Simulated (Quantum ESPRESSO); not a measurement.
# 2H-WTe2, 1 layer, stepped through biaxial strain, part 3 of 6

Aim: how the results for 2H-WTe2, 1 layer change with biaxial strain.

Quantum ESPRESSO 7.5; plane-wave DFT, PBE, GBRV ultrasoft pseudopotentials.

So far. Step 2 (Variable-cell relaxation of the reference):  The last row is no step: it is a fresh SCF in the final cell with a new plane-wave basis, -1 meV from the row before. Step 3 (Relaxing the ions, -4 %): The relaxation lowers the energy by 19 meV an atom.

## (5) Electrostatic potential, -4 %

plot_num = 11 writes the bare and Hartree potential, from which vacuum levels or, in a crystal, the mean potential are read.

Contents of m0.pot.in:

```
&inputpp
  prefix = 'm0.scf'
  outdir = './out'
  filplot = 'm0.pot.dat'
  plot_num = 11
/
```

Run with:

```console
$ OMP_NUM_THREADS=1 mpirun -n 4 pp.x -in m0.pot.in > m0.pot.out
```

Log:

```text
[banner, memory and clock lines left out]
Program POST-PROC v.7.5 starts

          URL

     ./out/m0.scf.save/

     IMPORTANT: XC functional enforced from input :
     Exchange-correlation= PBE
                           (   1   4   3   4   0   0   0)
     Any further DFT definition will be discarded
     Please, verify this is what you really want

     negative rho (up, down):  6.923E-02 0.000E+00

     Calling punch_plot, plot_num =  11
     Writing data to file  m0.pot.dat
     Message from routine chdens:
     namelist plot not found or invalid, exiting
```

It took 1 s on 4 MPI ranks of Arm Neoverse V2, shared host; peak memory 0.13 GiB; 3.6 s of CPU time.

Numbers from this step:

* slope of the potential above: 2.01e-4 eV/Å
* upper vacuum line continued to the top atoms, over the valence top: 4.499 eV
* slope of the potential below: -1.72e-4 eV/Å
* lower vacuum line continued to the bottom atoms, over the valence top: 4.499 eV
* vacuum level at the upper face over the valence top of the mesh: 4.500 eV
* vacuum level at the lower face over the valence top of the mesh: 4.500 eV

Electrostatic potential energy of an electron; zero at the highest filled level of the SCF mesh. Table of potential energy, planar mean by z:

```csv
z (Å),"potential energy, planar mean (eV)"
0.0,4.50
0.5,4.50
1.0,4.50
1.5,4.50
2.0,4.50
2.5,4.50
3.0,4.50
3.5,4.50
4.0,4.50
4.5,4.49
5.0,4.45
5.5,4.31
6.0,3.73
6.5,1.39
7.0,6.44
7.5,22.1
8.0,14.4
8.5,-2.76
9.0,-7.31
9.5,-9.95
10.0,-7.15
10.5,-2.49
11.0,15.0
11.5,21.7
12.0,5.90
12.5,1.52
13.0,3.77
13.5,4.32
14.0,4.45
14.5,4.49
15.0,4.50
15.5,4.50
16.0,4.50
16.5,4.50
17.0,4.50
17.5,4.50
18.0,4.50
18.5,4.50
```

## (6) Band structure, -4 %

Bands along a path place the edges.

Contents of m0.bands.in:

```
&control
  prefix = 'm0.bands'
  outdir = './out'
  pseudo_dir = './pseudo'
  calculation = 'bands'
/
&system
  ibrav = 0
  nat = 3
  ntyp = 2
  ecutwfc = 40
  ecutrho = 200
  occupations = 'smearing'
  smearing = 'fd'
  degauss = 0.002
  nbnd = 19
/
&electrons
  conv_thr = 1e-07
  mixing_beta = 0.4
  electron_maxstep = 120
  mixing_mode = 'plain'
/
ATOMIC_SPECIES
  Te  127.6000  te_pbe_v1.uspp.F.UPF
  W   183.8400  w_pbe_v1.2.uspp.F.UPF
CELL_PARAMETERS angstrom
  3.42456672000000 0.00000000000000 0.00000000000000
  -1.71228336000000 2.96576177664000 0.00000000000000
  0.00000000000000 0.00000000000000 18.98363184400000
ATOMIC_POSITIONS crystal
  Te  0.333333333300 0.666666666700 0.400984918100
  W   0.000000000000 0.000000000000 0.500000000000
  Te  0.333333333300 0.666666666700 0.599015081900
K_POINTS crystal_b
4
  0.0000000000 0.0000000000 0.0000000000 12
  0.5000000000 0.0000000000 0.0000000000 12
  0.3333333333 0.3333333333 0.0000000000 12
  0.0000000000 0.0000000000 0.0000000000 1
```

Run with:

```console
$ cp -r out/m0.scf.save out/m0.bands.save
$ cp out/m0.scf.xml out/m0.bands.xml
$ OMP_NUM_THREADS=1 mpirun -n 4 pw.x -nk 4 -in m0.bands.in > m0.bands.out
```

Log:

```text
[banner, memory and clock lines left out]
Program PWSCF v.7.5 starts

          URL

     Atomic positions and unit cell read from directory:
     ./out/m0.bands.save/

     Message from routine setup:
     using ibrav=0 with symmetry is DISCOURAGED, use correct ibrav instead

     G-vector sticks info

     bravais-lattice index     =            0
     lattice parameter (alat)  =       6.4715  a.u.
     unit-cell volume          =    1301.1213 (a.u.)^3
     number of atoms/cell      =            3
     number of atomic types    =            2
     number of electrons       =        26.00
     number of Kohn-Sham states=           19
     kinetic-energy cutoff     =      40.0000  Ry
     charge density cutoff     =     200.0000  Ry
     Exchange-correlation= SLA  PW   PBE  PBE
                           (   1   4   3   4   0   0   0)

     celldm(1)=   6.471493  celldm(2)=   0.000000  celldm(3)=   0.000000
     celldm(4)=   0.000000  celldm(5)=   0.000000  celldm(6)=   0.000000

     crystal axes: (cart. coord. in units of alat)
               a(1) = (   1.000000   0.000000   0.000000 )
               a(2) = (  -0.500000   0.866025   0.000000 )
               a(3) = (   0.000000   0.000000   5.543367 )

     reciprocal axes: (cart. coord. in units 2 pi/alat)
               b(1) = (  1.000000  0.577350 -0.000000 )
               b(2) = (  0.000000  1.154701  0.000000 )
               b(3) = (  0.000000 -0.000000  0.180396 )

     PseudoPot. # 1 for Te read from file:
     ./pseudo/te_pbe_v1.uspp.F.UPF
     Pseudo is Ultrasoft + core correction, Zval =  6.0
     Generated by new atomic code, or converted to UPF format
     Using radial grid of  891 points,  5 beta functions with:
                l(1) =   0
                l(2) =   0
                l(3) =   1
                l(4) =   1
                l(5) =   2
     Q(r) pseudized with  6 coefficients,  rinner =    1.800   1.800   1.800
                                                       1.800   1.800

     PseudoPot. # 2 for W  read from file:
     ./pseudo/w_pbe_v1.2.uspp.F.UPF
     Pseudo is Ultrasoft + core correction, Zval = 14.0
     Generated by new atomic code, or converted to UPF format
     Using radial grid of  923 points,  8 beta functions with:
                l(1) =   0
                l(2) =   0
                l(3) =   0
                l(4) =   1
                l(5) =   1
                l(6) =   2
                l(7) =   2
                l(8) =   3
     Q(r) pseudized with  6 coefficients,  rinner =    1.350   1.350   1.350
                                                       1.350   1.350   1.350
                                                       1.350

     atomic species   valence    mass     pseudopotential
     Te                6.00   127.60000     Te( 1.00)
     W                14.00   183.84000     W ( 1.00)

     12 Sym. Ops. (no inversion) found

   Cartesian axes

     site n.     atom                  positions (alat units)
         1        Te     tau(   1) = (  -0.0000000   0.5773503   2.2228068  )
         2        W      tau(   2) = (   0.0000000   0.0000000   2.7716837  )
         3        Te     tau(   3) = (  -0.0000000   0.5773503   3.3205607  )

     number of k points=    37  Fermi-Dirac smearing, width (Ry)=  0.0020
                       cart. coord. in units 2pi/alat
        k(    1) = (   0.0000000   0.0000000   0.0000000), wk =   0.0540541
        k(    2) = (   0.0416667   0.0240563   0.0000000), wk =   0.0540541
        k(    3) = (   0.0833333   0.0481125   0.0000000), wk =   0.0540541
        k(    4) = (   0.1250000   0.0721688   0.0000000), wk =   0.0540541
        k(    5) = (   0.1666667   0.0962250   0.0000000), wk =   0.0540541
        k(    6) = (   0.2083333   0.1202813   0.0000000), wk =   0.0540541
        k(    7) = (   0.2500000   0.1443376   0.0000000), wk =   0.0540541
        k(    8) = (   0.2916667   0.1683938   0.0000000), wk =   0.0540541
        k(    9) = (   0.3333333   0.1924501   0.0000000), wk =   0.0540541
        k(   10) = (   0.3750000   0.2165064   0.0000000), wk =   0.0540541
        k(   11) = (   0.4166667   0.2405626   0.0000000), wk =   0.0540541
        k(   12) = (   0.4583333   0.2646189   0.0000000), wk =   0.0540541
        k(   13) = (   0.5000000   0.2886751   0.0000000), wk =   0.0540541
        k(   14) = (   0.4861111   0.3127314   0.0000000), wk =   0.0540541
        k(   15) = (   0.4722222   0.3367877   0.0000000), wk =   0.0540541
        k(   16) = (   0.4583333   0.3608439   0.0000000), wk =   0.0540541
        k(   17) = (   0.4444444   0.3849002   0.0000000), wk =   0.0540541
        k(   18) = (   0.4305556   0.4089564   0.0000000), wk =   0.0540541
        k(   19) = (   0.4166667   0.4330127   0.0000000), wk =   0.0540541
        k(   20) = (   0.4027778   0.4570690   0.0000000), wk =   0.0540541
        k(   21) = (   0.3888889   0.4811252   0.0000000), wk =   0.0540541
        k(   22) = (   0.3750000   0.5051815   0.0000000), wk =   0.0540541
        k(   23) = (   0.3611111   0.5292377   0.0000000), wk =   0.0540541
        k(   24) = (   0.3472222   0.5532940   0.0000000), wk =   0.0540541
        k(   25) = (   0.3333333   0.5773503   0.0000000), wk =   0.0540541
        k(   26) = (   0.3055556   0.5292377   0.0000000), wk =   0.0540541
        k(   27) = (   0.2777778   0.4811252   0.0000000), wk =   0.0540541
        k(   28) = (   0.2500000   0.4330127   0.0000000), wk =   0.0540541
        k(   29) = (   0.2222222   0.3849002   0.0000000), wk =   0.0540541
        k(   30) = (   0.1944444   0.3367877   0.0000000), wk =   0.0540541
        k(   31) = (   0.1666667   0.2886751   0.0000000), wk =   0.0540541
        k(   32) = (   0.1388889   0.2405626   0.0000000), wk =   0.0540541
        k(   33) = (   0.1111111   0.1924501   0.0000000), wk =   0.0540541
        k(   34) = (   0.0833333   0.1443376   0.0000000), wk =   0.0540541
        k(   35) = (   0.0555556   0.0962250   0.0000000), wk =   0.0540541
        k(   36) = (   0.0277778   0.0481125   0.0000000), wk =   0.0540541
        k(   37) = (   0.0000000   0.0000000   0.0000000), wk =   0.0540541

     Dense  grid:    62303 G-vectors     FFT dimensions: (  30,  30, 162)

     Smooth grid:    44371 G-vectors     FFT dimensions: (  27,  27, 150)

     The potential is recalculated from file :
     ./out/m0.bands.save/charge-density

     negative rho (up, down):  6.923E-02 0.000E+00
     Starting wfcs are   21 randomized atomic wfcs

     Band Structure Calculation
     Davidson diagonalization with overlap

     ethr =  3.85E-10,  avg # of iterations = 41.4

     End of band structure calculation

          k = 0.0000 0.0000 0.0000 (  5605 PWs)   bands (ev):

[...]
4.9589   5.2720   5.6404

          k = 0.1667 0.0962 0.0000 (  5587 PWs)   bands (ev):

   -72.6158 -36.8861 -36.7729 -36.7453 -11.6439 -10.7357  -4.1631  -1.5330
    -1.2590   0.1610   0.1757   0.2144   0.4050   3.2306   3.7909   4.2143
     5.0635   5.4494   5.8593

          k = 0.2083 0.1203 0.0000 (  5581 PWs)   bands (ev):

   -72.6151 -36.8828 -36.7903 -36.7494 -11.4044 -10.5680  -3.9049  -1.7538
    -1.7414  -0.0908  -0.0491   0.3406   0.3426   2.8902   3.7200   3.9595
     5.1527   5.6655   6.1303

          k = 0.2500 0.1443 0.0000 (  5595 PWs)   bands (ev):

   -72.6144 -36.8795 -36.8089 -36.7541 -11.1234 -10.3730  -3.6311  -2.2830
    -2.0421  -0.3749  -0.2689   0.2263   0.5328   2.7178   3.7395   3.7743
     5.2179   5.9054   6.4429

          k = 0.2917 0.1684 0.0000 (  5573 PWs)   bands (ev):

   -72.6137 -36.8758 -36.8273 -36.7585 -10.8103 -10.1585  -3.4341  -2.7521
    -2.4314  -0.5848  -0.4709   0.0936   0.7202   2.6985   3.5736   3.9148
     5.2585   6.1246   6.7712

          k = 0.3333 0.1925 0.0000 (  5553 PWs)   bands (ev):

   -72.6130 -36.8723 -36.8443 -36.7627 -10.4792  -9.9364  -3.6548  -2.8643
    -2.8210  -0.7179  -0.6461   0.0024   0.8836   2.7834   3.4729   4.1018
     5.2789   6.1242   6.8134

          k = 0.3750 0.2165 0.0000 (  5550 PWs)   bands (ev):

   -72.6125 -36.8696 -36.8589 -36.7662 -10.1518  -9.7233  -4.1277  -3.2804
    -2.6515  -0.7960  -0.7882  -0.0057   1.0081   2.9237   3.4363   4.2976
     5.2855   5.6991   6.9517

          k = 0.4167 0.2406 0.0000 (  5550 PWs)   bands (ev):

   -72.6120 -36.8701 -36.8675 -36.7689  -9.8612  -9.5416  -4.5601  -3.6251
    -2.5119  -0.8925  -0.8390   0.0673   1.0892   3.0816   3.4462   4.4659
     5.1700   5.2850   6.9115

          k = 0.4583 0.2646 0.0000 (  5536 PWs)   bands (ev):

   -72.6117 -36.8771 -36.8661 -36.7706  -9.6533  -9.4170  -4.8611  -3.8537
    -2.4350  -0.9562  -0.8601   0.1665   1.1321   3.2229   3.4721   4.5769
     4.7471   5.2825   6.8750

          k = 0.5000 0.2887 0.0000 (  5522 PWs)   bands (ev):

   -72.6116 -36.8793 -36.8656 -36.7711  -9.5765  -9.3724  -4.9699  -3.9340
    -2.4117  -0.9776  -0.8663   0.2125   1.1451   3.2872   3.4847   4.5775
     4.6152   5.2813   6.8730

          k = 0.4861 0.3127 0.0000 (  5520 PWs)   bands (ev):

   -72.6116 -36.8789 -36.8655 -36.7718  -9.5710  -9.3681  -4.9597  -3.9296
    -2.4068  -1.0132  -0.8534   0.1664   1.1230   3.2987   3.4992   4.5865
     4.6380   5.1606   7.0191

          k = 0.4722 0.3368 0.0000 (  5520 PWs)   bands (ev):

   -72.6116 -36.8780 -36.8654 -36.7738  -9.5545  -9.3557  -4.9292  -3.9167
    -2.3927  -1.0987  -0.8340   0.0256   1.0746   3.3152   3.5497   4.6119
     4.6966   4.8948   7.3571

          k = 0.4583 0.3608 0.0000 (  5522 PWs)   bands (ev):

   -72.6116 -36.8764 -36.8650 -36.7770  -9.5277  -9.3354  -4.8788  -3.8960
    -2.3709  -1.2175  -0.8195  -0.2060   1.0316   3.3155   3.6337   4.5421
     4.6510   4.8377   7.7077

          k = 0.4444 0.3849 0.0000 (  5542 PWs)   bands (ev):

   -72.6115 -36.8743 -36.8648 -36.7818  -9.4914  -9.3081  -4.8091  -3.8687
    -2.3441  -1.3612  -0.8103  -0.5071   1.0100   3.2995   3.7306   4.2306
     4.7025   4.9748   7.8934

          k = 0.4306 0.4090 0.0000 (  5536 PWs)   bands (ev):

   -72.6114 -36.8715 -36.8642 -36.7872  -9.4472  -9.2749  -4.7211  -3.8366
    -2.3173  -1.5210  -0.8472  -0.8056   1.0113   3.2706   3.8247   3.9388
     4.7667   5.1409   7.9765

          k = 0.4167 0.4330 0.0000 (  5536 PWs)   bands (ev):

   -72.6113 -36.8680 -36.8638 -36.7934  -9.3968  -9.2375  -4.6161  -3.8024
    -2.2996  -1.6868  -1.1949  -0.8052   1.0331   3.2281   3.6807   3.9110
     4.8444   5.3219   7.9608

          k = 0.4028 0.4571 0.0000 (  5540 PWs)   bands (ev):

   -72.6112 -36.8641 -36.8632 -36.8004  -9.3428  -9.1978  -4.4963  -3.7693
    -2.3110  -1.8475  -1.5136  -0.8093   1.0726   3.1711   3.4622   3.9914
     4.9336   5.5068   7.6321

          k = 0.3889 0.4811 0.0000 (  5540 PWs)   bands (ev):

   -72.6112 -36.8629 -36.8597 -36.8076  -9.2882  -9.1582  -4.3651  -3.7413
    -2.3937  -1.9924  -1.7478  -0.8175   1.1266   3.1006   3.2857   4.0705
     5.0287   5.6847   7.2793

          k = 0.3750 0.5052 0.0000 (  5540 PWs)   bands (ev):

   -72.6111 -36.8625 -36.8549 -36.8149  -9.2370  -9.1216  -4.2286  -3.7220
    -2.5733  -2.1112  -1.8585  -0.8287   1.1898   3.0222   3.1522   4.1503
     5.1193   5.8440   6.9540

          k = 0.3611 0.5292 0.0000 (  5540 PWs)   bands (ev):

   -72.6110 -36.8623 -36.8500 -36.8217  -9.1937  -9.0912  -4.0986  -3.7132
    -2.7878  -2.1964  -1.8898  -0.8410   1.2528   2.9469   3.0605   4.2278
     5.1903   5.9720   6.6884

          k = 0.3472 0.5533 0.0000 (  5538 PWs)   bands (ev):

   -72.6110 -36.8620 -36.8455 -36.8276  -9.1635  -9.0705  -3.9983  -3.7130
    -2.9572  -2.2450  -1.8937  -0.8513   1.3017   2.8906   3.0084   4.2916
     5.2259   6.0561   6.5158

          k = 0.3333 0.5774 0.0000 (  5538 PWs)   bands (ev):

   -72.6110 -36.8620 -36.8432 -36.8303  -9.1522  -9.0628  -3.9605  -3.7149
    -3.0213  -2.2599  -1.8925  -0.8557   1.3209   2.8693   2.9920   4.3195
     5.2299   6.0855   6.4585

          k = 0.3056 0.5292 0.0000 (  5538 PWs)   bands (ev):

   -72.6110 -36.8623 -36.8488 -36.8226  -9.2070  -9.0985  -4.0440  -3.6867
    -2.8186  -2.2175  -1.9068  -0.8292   1.2432   2.9430   3.0470   4.1830
     5.3092   5.9728   6.6324

          k = 0.2778 0.4811 0.0000 (  5534 PWs)   bands (ev):

   -72.6113 -36.8634 -36.8535 -36.8105  -9.3845  -9.2123  -4.0773  -3.5588
    -2.4412  -2.1311  -1.9437  -0.7323   1.0793   3.0159   3.1803   3.9279
     5.6002   5.6998   7.0264

          k = 0.2500 0.4330 0.0000 (  5529 PWs)   bands (ev):

   -72.6116 -36.8654 -36.8529 -36.7981  -9.6756  -9.3990  -3.9348  -3.2991
    -2.3037  -2.0339  -1.7609  -0.5602   0.9517   2.8605   3.3386   3.7902
     5.3923   6.0608   7.4815

          k = 0.2222 0.3849 0.0000 (  5541 PWs)   bands (ev):

   -72.6122 -36.8684 -36.8469 -36.7862 -10.0417  -9.6380  -3.6319  -2.9168
    -2.5183  -1.9209  -1.2993  -0.3378   0.9130   2.5875   3.4642   3.6785
     5.1543   6.6426   7.2398

          k = 0.1944 0.3368 0.0000 (  5573 PWs)   bands (ev):

   -72.6129 -36.8718 -36.8357 -36.7753 -10.4382  -9.9027  -3.2580  -2.7907
    -2.4601  -1.7567  -0.8186  -0.1028   0.9090   2.4131   3.5157   3.5291
     5.0427   6.7471   7.2430

          k = 0.1667 0.2887 0.0000 (  5579 PWs)   bands (ev):

   -72.6137 -36.8758 -36.8200 -36.7652 -10.8291 -10.1689  -3.3228  -2.5853
    -2.0462  -1.4516  -0.3858   0.1120   0.8242   2.4671   3.4294   3.5127
     5.0367   6.3174   6.8442

          k = 0.1389 0.2406 0.0000 (  5587 PWs)   bands (ev):

   -72.6146 -36.8801 -36.8014 -36.7565 -11.1889 -10.4175  -3.6684  -2.0585
    -1.7789  -0.9485  -0.0536   0.2889   0.6472   2.7135   3.5075   3.5267
     5.0592   5.9386   6.4248

          k = 0.1111 0.1925 0.0000 (  5595 PWs)   bands (ev):

   -72.6154 -36.8841 -36.7820 -36.7495 -11.5006 -10.6351  -4.0021  -1.5902
    -1.5120  -0.3840   0.1046   0.4274   0.4833   3.0601   3.6275   3.8142
     5.0467   5.6201   6.0560

          k = 0.0833 0.1443 0.0000 (  5611 PWs)   bands (ev):

   -72.6161 -36.8880 -36.7640 -36.7439 -11.7529 -10.8122  -4.2842  -1.4383
    -1.0048   0.0465   0.1144   0.4287   0.5388   3.5197   3.8596   4.2312
     4.9806   5.3670   5.7510

          k = 0.0556 0.0962 0.0000 (  5595 PWs)   bands (ev):

   -72.6167 -36.8906 -36.7492 -36.7399 -11.9381 -10.9426  -4.4966  -1.3234
    -0.5855  -0.0796   0.4083   0.4727   0.6326   4.0726   4.2150   4.6107
     4.8805   5.1814   5.5262

          k = 0.0278 0.0481 0.0000 (  5619 PWs)   bands (ev):

   -72.6171 -36.8923 -36.7402 -36.7376 -12.0511 -11.0222  -4.6282  -1.2523
    -0.3040  -0.1713   0.3851   0.6710   0.7034   4.5835   4.6062   4.7891
     4.8614   5.0577   5.3902

          k = 0.0000 0.0000 0.0000 (  5605 PWs)   bands (ev):

   -72.6172 -36.8928 -36.7368 -36.7368 -12.0890 -11.0490  -4.6727  -1.2283
    -0.2035  -0.2035   0.3744   0.7315   0.7315   4.7520   4.7520   4.9249
     4.9467   4.9467   5.3434

     XML data file, pseudopotentials, collected wavefunctions

                                        0.00s GPU  (     470 calls)
```

Wall time 14 s (4 MPI ranks); peak memory 0.33 GiB; 57 s of CPU time.

Numbers from this step:

| Item | Value |
| --- | --- |
| conduction bottom, on the run's zero | 2.413 eV |
| gap by band count | 1.092 eV |

Band numbers count within the set of bands kept for display. The electronic bands at the labelled points (eV, zero at the highest filled level of the SCF mesh; v1 is the highest filled band, c1 the lowest empty one):

| point | v4 | v3 | v2 | v1 | c1 | c2 | c3 | c4 |
| --- | --- | --- | --- | --- | --- | --- | --- | --- |
| Γ | -1.52 | -0.95 | -0.59 | -0.59 | 3.43 | 3.43 | 3.60 | 3.63 |
| halfway | -1.70 | -1.59 | -1.09 | -0.79 | 1.40 | 2.42 | 2.45 | 3.90 |
| M | -2.30 | -2.19 | -1.11 | -0.18 | 1.97 | 2.16 | 3.26 | 3.29 |
| halfway | -3.01 | -2.52 | -2.13 | -0.29 | 1.91 | 2.36 | 2.59 | 3.52 |
| K | -3.58 | -3.21 | -2.18 | 0.00 | 1.55 | 1.67 | 3.00 | 3.91 |
| halfway | -2.77 | -1.71 | -1.21 | -0.50 | 1.15 | 2.11 | 2.19 | 3.72 |
| Γ | -1.52 | -0.95 | -0.59 | -0.59 | 3.43 | 3.43 | 3.60 | 3.63 |

Along this path the valence top lies at K and the conduction bottom between K and Γ.

(Part 3 of 6 ends here.)

[Logs are printed without paths, hosts, clocks, repeated set-up lines and the standing remarks that a program may print on its own settings, such as how far it seeks lower states.]

[Hosts, paths, dates, database ids (printed as entryN), source tags and the programs' standing remarks are cut or masked in the printed files.]

[Maps of the electrostatic potential energy from the unnamed code leave out the sawtooth potential of an applied field or a dipole correction, so their vacuum need not be flat; planar profiles and work functions include it.]
